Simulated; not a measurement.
Records of electronic-structure calculations.

```cif
data_cuau9
_symmetry_space_group_name_H-M 'P 1'
_symmetry_Int_Tables_number 1
_cell_length_a 4.0800
_cell_length_b 5.7700
_cell_length_c 23.0700
_cell_angle_alpha 90.000
_cell_angle_beta 90.000
_cell_angle_gamma 90.000
_cell_volume 543.10
loop_
_atom_site_label
_atom_site_type_symbol
_atom_site_fract_x
_atom_site_fract_y
_atom_site_fract_z
_atom_site_occupancy
Au1 Au 0.00000 0.00000 0.36844 1
Au2 Au 0.00000 0.50000 0.36844 1
Au3 Au 0.50000 0.25000 0.43097 1
Au4 Au 0.50000 0.75000 0.43097 1
Au5 Au 0.00000 0.00000 0.49516 1
Au6 Au 0.00000 0.50000 0.49512 1
Au7 Au 0.50000 0.25602 0.56580 1
Au8 Au 0.50000 0.74398 0.56580 1
Au9 Au 0.00000 0.00000 0.61814 1
Cu10 Cu 0.00000 0.50000 0.60808 1
_calc_subject 'Simulated STM of Au(110)-(2x1)-Cu surface alloy'
_calc_method 'plane-wave DFT, PBE-D3(BJ), built-in PAW; Tersoff-Hamann images (and 1 further level or step)'
_calc_program 'unnamed code'
_calc_settings_of_one_run 'cutoff 420 eV, 14×10×1 k-mesh, Fermi-Dirac occupations, smearing width 0.05 eV, surface Au(110)-(2x1)-Cu surface alloy, biases (-0.05, -0.4, -1.2, 0.05, 0.4, 1.2) V, heights (3, 4.5) Å'
_calc_cost '4 runs, 4.4 min in all on 4 threads of Arm Neoverse V2, shared host (the runs of this entry)'
_calc_notes 'The program’s warnings: xc potential rough in thin density. Windows of 0.1 eV or less hold few states of the mesh, so their images are sensitive to sampling. The in-plane cell was held at the value typed in, not relaxed. Spin-orbit coupling is left out, which matters for the bands of elements this heavy.'
_calc_work_function '4.73 eV'
_calc_filled_states_sample_bias_minus_0p05_v_setpoint_the_mean_density_at_3_a 'corrugation 0.85 Å, highest over Au'
_calc_filled_states_sample_bias_minus_0p05_v_setpoint_the_mean_density_at_4p5_a 'corrugation 0.67 Å, highest over Au'
_calc_filled_states_sample_bias_minus_0p4_v_setpoint_the_mean_density_at_3_a 'corrugation 0.61 Å, highest over Au'
_calc_filled_states_sample_bias_minus_0p4_v_setpoint_the_mean_density_at_4p5_a 'corrugation 0.41 Å, highest over Au'
_calc_filled_states_sample_bias_minus_1p2_v_setpoint_the_mean_density_at_3_a 'corrugation 0.56 Å, highest over Au'
_calc_filled_states_sample_bias_minus_1p2_v_setpoint_the_mean_density_at_4p5_a 'corrugation 0.31 Å, highest over Au'
_calc_empty_states_sample_bias_plus_0p05_v_setpoint_the_mean_density_at_4p5_a 'corrugation 2.4 Å, highest over Au'
_calc_empty_states_sample_bias_plus_0p4_v_setpoint_the_mean_density_at_3_a 'corrugation 0.64 Å, highest over Au'
_calc_empty_states_sample_bias_plus_0p4_v_setpoint_the_mean_density_at_4p5_a 'corrugation 0.50 Å, highest over Au'
_calc_empty_states_sample_bias_plus_1p2_v_setpoint_the_mean_density_at_3_a 'corrugation 0.66 Å, highest over Au'
_calc_empty_states_sample_bias_plus_1p2_v_setpoint_the_mean_density_at_4p5_a 'corrugation 0.32 Å, highest over Au'
```

[Logs are printed without paths, hosts, clocks, repeated set-up lines and the standing remarks that a program may print on its own settings, such as how far it seeks lower states.]

[Hosts, paths, dates, database ids (printed as entryN), source tags and the programs' standing remarks are cut or masked in the printed files.]
